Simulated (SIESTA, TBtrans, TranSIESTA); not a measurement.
# Transport through 9 atomic layers of GaAs(001), As-terminated, between Pd(100) leads

Aim: the current through 9 atomic layers of GaAs(001), As-terminated, between Pd(100) leads as the bias grows, with the potential solved under bias. The current runs along the third cell vector; the first and last atoms are layers of the leads.

Main program and level: SIESTA 5.4.2, TranSIESTA 5.4.2 and TBtrans 5.4.2; PBE, numerical atomic orbitals (DZP), PseudoDojo norm-conserving files converted to PSML; Green functions with half-infinite leads, in the first sound run; inputs show where later runs differ.

In doubt: a PseudoDojo file used here is known to give poor structures and forces, which bears on pressures, cells, forces and phonons.

## Step 1: Starting point

The cell holds 35 atoms: 26 Pd, 5 As and 4 Ga. Its edges and angles: a = 3.940 Å, b = 3.940 Å, c = 39.035 Å, α = 90.0°, β = 90.0°, γ = 90.0°. Regions: left electrode layer, 8 atoms (8 Pd); scattering region, 19 atoms (10 Pd, 5 As and 4 Ga); right electrode layer, 8 atoms (8 Pd). The structure's axis is c.

Coordinates:

```xyz
35
Lattice="3.9400 0.0000 0.0000 0.0000 3.9400 0.0000 0.0000 0.0000 39.0351" Properties=species:S:1:pos:R:3 pbc="T T T"
Pd    0.0000    0.0000    0.9850
Pd    1.9700    1.9700    0.9850
Pd    1.9700    0.0000    2.9550
Pd    0.0000    1.9700    2.9550
Pd    0.0000    0.0000    4.9250
Pd    1.9700    1.9700    4.9250
Pd    1.9700    0.0000    6.8950
Pd    0.0000    1.9700    6.8950
Pd    0.0000    0.0000    8.8650
Pd    1.9700    1.9700    8.8650
Pd    1.9700    0.0000   10.8350
Pd    0.0000    1.9700   10.8350
As    0.0000    0.0000   12.6224
Ga    1.9700    0.0000   14.0999
As    1.9700    1.9700   15.5775
Ga    0.0000    1.9700   17.0550
As    0.0000    0.0000   18.5326
Ga    1.9700    0.0000   20.0101
As    1.9700    1.9700   21.4877
Ga    0.0000    1.9700   22.9652
As    0.0000    0.0000   24.4428
Pd    1.9700    0.0000   26.2301
Pd    0.0000    1.9700   26.2301
Pd    0.0000    0.0000   28.2001
Pd    1.9700    1.9700   28.2001
Pd    1.9700    0.0000   30.1701
Pd    0.0000    1.9700   30.1701
Pd    0.0000    0.0000   32.1401
Pd    1.9700    1.9700   32.1401
Pd    1.9700    0.0000   34.1101
Pd    0.0000    1.9700   34.1101
Pd    0.0000    0.0000   36.0801
Pd    1.9700    1.9700   36.0801
Pd    1.9700    0.0000   38.0501
Pd    0.0000    1.9700   38.0501
```

## Step 2: Bulk run of the lead

First the electrode alone: a periodic run of one principal layer, saved for the self-energies. Its Fermi level is the reference for all that follows.

ELEC.fdf reads:

```
SystemLabel ELEC
NumberOfAtoms 8
NumberOfSpecies 3
%block ChemicalSpeciesLabel
  1 46 Pd
  2 33 As
  3 31 Ga
%endblock ChemicalSpeciesLabel
LatticeConstant 1.0 Ang
%block LatticeVectors
  3.940000 0.000000 0.000000
  0.000000 3.940000 0.000000
  0.000000 0.000000 7.880000
%endblock LatticeVectors
AtomicCoordinatesFormat Ang
%block AtomicCoordinatesAndAtomicSpecies
  0.000000 0.000000 0.985000 1
  1.970000 1.970000 0.985000 1
  1.970000 0.000000 2.955000 1
  0.000000 1.970000 2.955000 1
  0.000000 0.000000 4.925000 1
  1.970000 1.970000 4.925000 1
  1.970000 0.000000 6.895000 1
  0.000000 1.970000 6.895000 1
%endblock AtomicCoordinatesAndAtomicSpecies
XC.Functional GGA
XC.Authors PBE
PAO.BasisSize DZP
PAO.EnergyShift 0.01 Ry
PAO.SplitNorm 0.15
Mesh.Cutoff 300 Ry
ElectronicTemperature 300 K
Spin non-polarized
MaxSCFIterations 200
SCF.MustConverge true
SCF.DM.Tolerance 0.0001
SCF.H.Tolerance 0.001 eV
SCF.Mixer.Method Pulay
SCF.Mixer.Weight 0.05
SCF.Mixer.History 10
WriteMullikenPop 1
%block kgrid.MonkhorstPack
  8 0 0 0.0
  0 8 0 0.0
  0 0 12 0.0
%endblock kgrid.MonkhorstPack
Diag.ParallelOverK true
TS.HS.Save true
TS.DE.Save true
```

Run with:

```bash
OMP_NUM_THREADS=1 mpirun -n 8 siesta ELEC.fdf > main.lead.out
```

What it wrote:

```text
[set-up: chosen lines alone; mixer, timer, moment and ruler lines and repeats of a warning are left out throughout]
                           *  WELCOME TO SIESTA  *
reinit: Reading from file ELEC.fdf
reinit: System Label: ELEC
Semicore shell(s) with  8 electrons included in the valence for Pd
Semicore shell(s) with 10 electrons included in the valence for As
Semicore shell(s) with 10 electrons included in the valence for Ga
%block PAO.Basis                 # Define Basis set
# WARNING: This information might be incomplete!
Pd                    5                    # Species label, number of l-shells
 n=4   0   1                         # n, l, Nzeta
   2.568
   1.000
 n=5   0   2                         # n, l, Nzeta
   7.504      5.540
   1.000      1.000
 n=4   1   1                         # n, l, Nzeta
   2.914
   1.000
 n=5   1   1                         # n, l, Nzeta
   7.504
   1.000
 n=4   2   2                         # n, l, Nzeta
   4.908      3.224
   1.000      1.000
As                    4                    # Species label, number of l-shells
 n=4   0   2                         # n, l, Nzeta
   4.878      3.442
   1.000      1.000
 n=4   1   2                         # n, l, Nzeta
   6.330      4.543
   1.000      1.000
 n=3   2   1                         # n, l, Nzeta
   2.547
   1.000
 n=4   2   1                         # n, l, Nzeta
   6.330
   1.000
Ga                    4                    # Species label, number of l-shells
 n=4   0   2                         # n, l, Nzeta
   5.761      4.135
   1.000      1.000
 n=4   1   2                         # n, l, Nzeta
   7.969      5.866
   1.000      1.000
 n=3   2   1                         # n, l, Nzeta
   3.094
   1.000
 n=4   2   1                         # n, l, Nzeta
   7.969
   1.000
%endblock PAO.Basis
siesta: System type = bulk
initatomlists: Number of atoms, orbitals, and projectors:      8   152   144
redata: Spin configuration                          = none
redata: Mesh Cutoff                                 =   300.0000 Ry
redata: Max. number of SCF Iter                     =      200
Total number of electrons:   144.000000
siesta: k-grid: Number of k-points = 424
Attempting to read DM from file... Failed...
InitMesh: MESH = 48 x 48 x 90 = 207360
InitMesh: Mesh cutoff (required, used) =   300.000   360.524 Ry
[...]
iscf     Eharris(eV)        E_KS(eV)     FreeEng(eV)     dDmax    Ef(eV) dHmax(eV)
   scf:    1   -29450.066745   -29485.292289   -29485.331885  0.466571 -4.824968  2.659064
   scf:    2   -29486.029108   -29485.668582   -29485.708199  0.018758 -4.911695  2.321378
   scf:    3   -29487.309479   -29486.851105   -29486.894308  0.125806 -5.512921  0.027051
   scf:    4   -29486.844147   -29486.848242   -29486.892102  0.005801 -5.543916  0.088212
   scf:    5   -29486.850481   -29486.850116   -29486.894755  0.006351 -5.534620  0.002425
   scf:    6   -29486.848281   -29486.849373   -29486.894194  0.002843 -5.549142  0.050518
   scf:    7   -29486.850560   -29486.850156   -29486.894755  0.002949 -5.534422  0.003205
   scf:    8   -29486.850127   -29486.850142   -29486.894756  0.000171 -5.535401  0.000379
mix: Pulay -- inversion failed, > SVD [rank/size] 4 / 7
   scf:    9   -29486.850152   -29486.850147   -29486.894757  0.000037 -5.535517  0.000171
SCF Convergence by DM+H criterion
max |DM_out - DM_in|         :     0.0000367675
max |H_out - H_in|      (eV) :     0.0001705878
SCF cycle converged after 9 iterations
[...]
siesta: E_KS(eV) =           -29486.8501
[...]
Max    0.006461    constrained
[...]
siesta: Final energy (eV):
siesta:  Band Struct. =   -4726.571935
siesta:       Kinetic =    9874.526635
siesta:       Hartree =    5747.681279
siesta:         Edftu =       0.000000
siesta:       Eso     =       0.000000
siesta:    Ext. field =       0.000000
siesta:         Exch. =   -4340.853594
siesta:         Corr. =    -261.008606
siesta:     Bulk bias =       0.000000
siesta:   Exch.-corr. =   -4601.862201
siesta:  Ion-electron =  -22291.705461
siesta:       Ion-ion =  -18215.490399
siesta:       Ekinion =       0.000000
siesta: D3 dispersion =       0.000000
siesta:         Total =  -29486.850147
siesta:         Fermi =      -5.535517
[...]
WARNING: BASIS_ENTHALPY and BASIS_HARRIS_ENTHALPY files are deprecated. They will be removed in future releases.
[...]
Mulliken Atomic Populations:
Atom #   charge [q] valence [e]  Species
     1     0.000000   18.000000  Pd
     2     0.000000   18.000000  Pd
     3     0.000000   18.000000  Pd
     4     0.000000   18.000000  Pd
     5    -0.000000   18.000000  Pd
     6    -0.000000   18.000000  Pd
     7    -0.000000   18.000000  Pd
     8    -0.000000   18.000000  Pd
--------------------
 Total     0.000000
[...]
Job completed
Job completed
```

Run time: 15 s. Hardware: 8 MPI ranks of Arm Neoverse V2, shared host; peak memory 1.6 GiB.

Numbers from this step:

* free energy: -29486.8948 eV
* Fermi energy: -5.536 eV
* orbitals: 152
* largest coupling past the next principal layer: 0 eV

SIESTA lists orbital radii in bohr. The longest on the lead's atoms, 7.50 bohr, is 3.97 Å, so two such orbitals overlap up to 7.94 Å; the nearest atoms of layers two apart are 10.05 Å apart. The projectors of the pseudopotentials let the Hamiltonian reach a little farther than the overlap.

A principal layer may touch only the next one. The stored Hamiltonian has no element past the next layer.

## Step 3: The junction at zero bias

This step: PBE, numerical atomic orbitals (DZP), PseudoDojo norm-conserving files converted to PSML; open system by non-equilibrium Green functions (TranSIESTA 5.4.2).

The scattering region is made self-consistent with the leads attached; the density comes from a contour in the complex plane, and the charge is free to flow in or out.

DEV.fdf reads:

```
SystemLabel DEV
NumberOfAtoms 35
NumberOfSpecies 3
%block ChemicalSpeciesLabel
  1 46 Pd
  2 33 As
  3 31 Ga
%endblock ChemicalSpeciesLabel
LatticeConstant 1.0 Ang
%block LatticeVectors
  3.940000 0.000000 0.000000
  0.000000 3.940000 0.000000
  0.000000 0.000000 39.035142
%endblock LatticeVectors
AtomicCoordinatesFormat Ang
%block AtomicCoordinatesAndAtomicSpecies
  0.000000 0.000000 0.985000 1
  1.970000 1.970000 0.985000 1
  1.970000 0.000000 2.955000 1
  0.000000 1.970000 2.955000 1
  0.000000 0.000000 4.925000 1
  1.970000 1.970000 4.925000 1
  1.970000 0.000000 6.895000 1
  0.000000 1.970000 6.895000 1
  0.000000 0.000000 8.865000 1
  1.970000 1.970000 8.865000 1
  1.970000 0.000000 10.835000 1
  0.000000 1.970000 10.835000 1
  0.000000 0.000000 12.622372 2
  1.970000 0.000000 14.099922 3
  1.970000 1.970000 15.577472 2
  0.000000 1.970000 17.055021 3
  0.000000 0.000000 18.532571 2
  1.970000 0.000000 20.010121 3
  1.970000 1.970000 21.487670 2
  0.000000 1.970000 22.965220 3
  0.000000 0.000000 24.442770 2
  1.970000 0.000000 26.230142 1
  0.000000 1.970000 26.230142 1
  0.000000 0.000000 28.200142 1
  1.970000 1.970000 28.200142 1
  1.970000 0.000000 30.170142 1
  0.000000 1.970000 30.170142 1
  0.000000 0.000000 32.140142 1
  1.970000 1.970000 32.140142 1
  1.970000 0.000000 34.110142 1
  0.000000 1.970000 34.110142 1
  0.000000 0.000000 36.080142 1
  1.970000 1.970000 36.080142 1
  1.970000 0.000000 38.050142 1
  0.000000 1.970000 38.050142 1
%endblock AtomicCoordinatesAndAtomicSpecies
XC.Functional GGA
XC.Authors PBE
PAO.BasisSize DZP
PAO.EnergyShift 0.01 Ry
PAO.SplitNorm 0.15
Mesh.Cutoff 300 Ry
ElectronicTemperature 300 K
Spin non-polarized
MaxSCFIterations 200
SCF.MustConverge true
SCF.DM.Tolerance 0.002
SCF.H.Tolerance 0.03 eV
TS.SCF.DM.Tolerance 0.0001
TS.SCF.H.Tolerance 2.205e-04 Ry
SCF.Mixer.Method Pulay
SCF.Mixer.Weight 0.05
SCF.Mixer.History 10
WriteMullikenPop 1
%block kgrid.MonkhorstPack
  8 0 0 0.0
  0 8 0 0.0
  0 0 2 0.0
%endblock kgrid.MonkhorstPack
%block TS.Elecs
  Left
  Right
%endblock TS.Elecs
%block TS.Elec.Left
  HS ELEC.TSHS
  DM-init bulk
  chemical-potential Left
  semi-inf-direction -A3
  electrode-position 1
  bulk true
  Eta 0.0001 eV
  Out-of-core false
  tbt.Out-of-core false
%endblock TS.Elec.Left
%block TS.Elec.Right
  HS ELEC.TSHS
  DM-init bulk
  chemical-potential Right
  semi-inf-direction +A3
  electrode-position end -1
  bulk true
  Eta 0.0001 eV
  Out-of-core false
  tbt.Out-of-core false
%endblock TS.Elec.Right
%block TS.ChemPots
  Left
  Right
%endblock TS.ChemPots
%block TS.ChemPot.Left
  mu V/2
  contour.eq
    begin
      C-Left
      T-Left
    end
%endblock TS.ChemPot.Left
%block TS.Contour.C-Left
  part circle
  from -110.0 eV + V/2 to -10 kT + V/2
  points 40
  method g-legendre
%endblock TS.Contour.C-Left
%block TS.Contour.T-Left
  part tail
  from prev to inf
  points 10
  method g-fermi
%endblock TS.Contour.T-Left
%block TS.ChemPot.Right
  mu -V/2
  contour.eq
    begin
      C-Right
      T-Right
    end
%endblock TS.ChemPot.Right
%block TS.Contour.C-Right
  part circle
  from -110.0 eV - V/2 to -10 kT - V/2
  points 40
  method g-legendre
%endblock TS.Contour.C-Right
%block TS.Contour.T-Right
  part tail
  from prev to inf
  points 10
  method g-fermi
%endblock TS.Contour.T-Right
TS.Elecs.Neglect.Principal true
TS.Contours.Eq.Pole 2.5 eV
%block TS.Contours.nEq
  neq
%endblock TS.Contours.nEq
%block TS.Contour.nEq.neq
  part line
  from -|V|/2 - 5 kT to |V|/2 + 5 kT
  delta 0.02 eV
  method mid-rule
%endblock TS.Contour.nEq.neq
Diag.ParallelOverK true
SaveElectrostaticPotential true
DM.UseSaveDM true
SolutionMethod transiesta
TS.Voltage 0 eV
TS.SCF.dQ.Converge false
TS.Contours.nEq.Eta 0.005 eV
```

Run with:

```bash
OMP_NUM_THREADS=1 mpirun -n 8 siesta DEV.fdf > main.scf0.out
```

What it wrote:

```text
[set-up: chosen lines alone; mixer, timer, moment and ruler lines and repeats of a warning are left out throughout]
                           *  WELCOME TO SIESTA  *
reinit: Reading from file DEV.fdf
reinit: System Label: DEV
Semicore shell(s) with  8 electrons included in the valence for Pd
Semicore shell(s) with 10 electrons included in the valence for As
Semicore shell(s) with 10 electrons included in the valence for Ga
# WARNING: This information might be incomplete!
siesta: System type = bulk
initatomlists: Number of atoms, orbitals, and projectors:     35   656   630
redata: Spin configuration                          = none
redata: Mesh Cutoff                                 =   300.0000 Ry
redata: Max. number of SCF Iter                     =      200
Total number of electrons:   595.000000
siesta: k-grid: Number of k-points = 77
Electrode: Left has very few k-points in the semi-infinite direction, at least 20 is recommended.
ts: Voltage                                         =    0.0000 Volts
ts: Electronic temperature                          =  300.000000 K
ts: Solution method                                 =    BTD
ts:           >> Electrodes <<
ts: >> Left
ts:   Semi-infinite direction for electrode         = negative wrt. E3
ts:   Chemical shift                                =    0.000000 eV
ts:   Electronic temperature                        =  300.000000 K
ts:   Bulk H, S in electrode region                 =    T
ts: >> Right
ts:   Semi-infinite direction for electrode         = positive wrt. E3
ts:   Chemical shift                                =    0.000000 eV
ts:   Electronic temperature                        =  300.000000 K
ts:   Bulk H, S in electrode region                 =    T
ts:            >> Residual contour <<
ts:    Number of poles                              =   16
ts:          >> Equilibrium contour <<
 Left principal cell is perfect!
 Right principal cell is perfect!
Attempting to read DM, EDM from TSDE file... Failed...
Attempting to read DM from file... Failed...
transiesta: Initialization run using siesta
InitMesh: MESH = 48 x 48 x 432 = 995328
InitMesh: Mesh cutoff (required, used) =   300.000   338.499 Ry
[...]
iscf     Eharris(eV)        E_KS(eV)     FreeEng(eV)     dDmax    Ef(eV) dHmax(eV)
   scf:    1  -117895.756530  -118385.492203  -118385.619880  1.013107 -4.764868177.445254
   scf:    2   -40344.287128   -93805.090926   -93805.181907  2.080089 -6.652087**********
   scf:    3  -117024.163670  -118398.692561  -118398.798354  2.047254 -4.432537101.529777
   scf:    4  -118558.492010  -118553.642988  -118553.774198  0.156276 -4.912286 64.323269
   scf:    5  -118579.247583  -118573.795917  -118573.926862  0.035247 -5.035142 21.485453
   scf:    6  -118570.136500  -118572.684771  -118572.817138  0.028946 -5.092043 30.947471
   scf:    7  -118564.186401  -118571.605575  -118571.740524  0.060055 -5.337687 32.571568
   scf:    8  -118576.693434  -118575.990874  -118576.126360  0.016704 -5.370140 20.177248
   scf:    9  -118578.010753  -118577.110936  -118577.247282  0.011674 -5.426418 16.252357
   scf:   10  -118572.483617  -118577.706429  -118577.845019  0.047636 -5.644244 11.275609
   scf:   11  -118576.020862  -118577.063366  -118577.201986  0.016848 -5.691090 15.534039
   scf:   12  -118575.800260  -118578.780763  -118578.919731  0.021566 -5.678807  7.834998
   scf:   13  -118579.419969  -118579.241695  -118579.380944  0.008481 -5.700541  1.964838
   scf:   14  -118579.208473  -118579.265795  -118579.405264  0.004431 -5.703177  1.629078
   scf:   15  -118579.287633  -118579.286091  -118579.425702  0.003864 -5.693859  0.532859
   scf:   16  -118579.291788  -118579.289788  -118579.429622  0.002792 -5.686399  0.464166
   scf:   17  -118579.300464  -118579.296456  -118579.437147  0.015017 -5.686331  0.391629
   scf:   18  -118579.297724  -118579.297538  -118579.438641  0.004999 -5.685244  0.144783
   scf:   19  -118579.297560  -118579.297700  -118579.438946  0.001607 -5.689740  0.063642
   scf:   20  -118579.297568  -118579.297701  -118579.439032  0.000755 -5.690501  0.101641
   scf:   21  -118579.297720  -118579.297754  -118579.439114  0.000449 -5.689871  0.071718
   scf:   22  -118579.297669  -118579.297735  -118579.439127  0.000395 -5.689980  0.133460
   scf:   23  -118579.297671  -118579.297769  -118579.439194  0.000405 -5.691767  0.058222
   scf:   24  -118579.297683  -118579.297771  -118579.439316  0.001547 -5.690837  0.043087
[... further lines left out ...]
ts-q:   305.848   142.804     1.156   142.804     1.191 -0.135E-02
ts-scf:   16  -138866.896871  -138865.896238  -138865.896238  0.006386 -5.692416  0.046613
ts-q:   305.848   142.804     1.156   142.804     1.190 -0.204E-02
ts-scf:   17  -138865.679492  -138865.788151  -138865.788151  0.001159 -5.692416  0.081206
ts-q:   305.849   142.804     1.156   142.804     1.188 -0.306E-02
ts-scf:   18  -138865.663754  -138865.726360  -138865.726360  0.002734 -5.692416  0.082750
ts-q:   305.851   142.804     1.156   142.804     1.189  0.425E-03
ts-scf:   19  -138865.805883  -138865.764804  -138865.764804  0.000337 -5.692416  0.013064
ts-q:   305.850   142.804     1.156   142.804     1.187 -0.354E-02
ts-scf:   20  -138865.707214  -138865.737632  -138865.737632  0.000712 -5.692416  0.095908
ts-q:   305.853   142.804     1.156   142.804     1.191  0.368E-02
ts-scf:   21  -138865.963186  -138865.847821  -138865.847821  0.001015 -5.692416  0.078504
ts-q:   305.852   142.804     1.156   142.804     1.189  0.103E-02
ts-scf:   22  -138865.750393  -138865.800180  -138865.800180  0.000276 -5.692416  0.017262
ts-q:   305.852   142.804     1.156   142.804     1.189  0.829E-03
ts-scf:   23  -138865.799747  -138865.800043  -138865.800043  0.000509 -5.692416  0.007802
ts-q:   305.852   142.804     1.156   142.804     1.189  0.107E-02
ts-scf:   24  -138865.809777  -138865.804816  -138865.804816  0.000144 -5.692416  0.008710
ts-q:   305.853   142.804     1.156   142.804     1.188  0.852E-03
ts-scf:   25  -138865.809735  -138865.807361  -138865.807361  0.000354 -5.692416  0.006360
ts-q:   305.853   142.804     1.156   142.804     1.188  0.857E-03
ts-scf:   26  -138865.808441  -138865.807899  -138865.807899  0.000042 -5.692416  0.004119
ts-q:   305.853   142.804     1.156   142.804     1.188  0.758E-03
ts-scf:   27  -138865.798136  -138865.803057  -138865.803057  0.000054 -5.692416  0.001473
SCF Convergence by DM+H criterion
max |DM_out - DM_in|         :     0.0000539941
max |H_out - H_in|      (eV) :     0.0014729366
     Q(TS) - Q(dev)          :     0.0007576463
SCF cycle converged after 27 iterations
[...]
siesta: E_KS(eV) =          -118579.3008
[...]
Max    1.586773    constrained
[...]
Max    1.586773    constrained
[...]
transiesta: Charge distribution, target =    595.00000
Total charge                  [Q]  :    595.00076
Device                        [D]  :    305.85253
Left                          [E1] :   142.80365
Left                 / device [C1] :     1.15631
Right                         [E2] :   142.80365
Right                / device [C2] :     1.18827
Other                         [O]  :      1.19635
Excess charge                [dQ]  :  7.57646E-04
[...]
siesta: Final energy (eV):
siesta:  Band Struct. =  -18753.036868
siesta:       Kinetic =   49322.811653
siesta:       Hartree =  140645.783689
siesta:         Edftu =       0.000000
siesta:       Eso     =       0.000000
siesta:    Ext. field =       0.000000
siesta:         Exch. =  -19340.619035
siesta:         Corr. =   -1133.066594
siesta:     Bulk bias =       0.000000
siesta:   Exch.-corr. =  -20473.685629
siesta:  Ion-electron = -333343.412494
siesta:       Ion-ion =   45269.202009
siesta:       Ekinion =       0.000000
siesta: D3 dispersion =       0.000000
siesta:         Total = -118579.300771
ts:         E-dN  =       0.000000
ts:     Band Stru =   -9282.597966
ts:       Kinetic =   29583.159513
ts:      Ion-elec = -333890.262639
ts:         Total = -138865.803057
siesta:         Fermi =      -5.692416
[...]
WARNING: BASIS_ENTHALPY and BASIS_HARRIS_ENTHALPY files are deprecated. They will be removed in future releases.
[...]
Job completed
Job completed
```

Elapsed: 26 min, on 8 MPI ranks; peak memory 2.8 GiB.

This step gave:

| Property | Result |
| --- | --- |
| orbitals | 656 |
| excess charge of the open region | 7.58e-4 e |

The open region is not held to a fixed charge; it ends 7.6e-4 electron over neutrality, which is small. The largest force on an atom between the electrode layers and over 3 Å from them is 1.6 eV/Å, so this geometry lies well off its minimum at this level.

(Continued in part 2 of 2.)

[Logs are printed without paths, hosts, clocks, repeated set-up lines and the standing remarks that a program may print on its own settings, such as how far it seeks lower states.]

[Hosts, paths, dates, database ids (printed as entryN), source tags and the programs' standing remarks are cut or masked in the printed files.]

[The hand estimate by Mott's formula is printed only where it lies within 25 % of the full integral.]
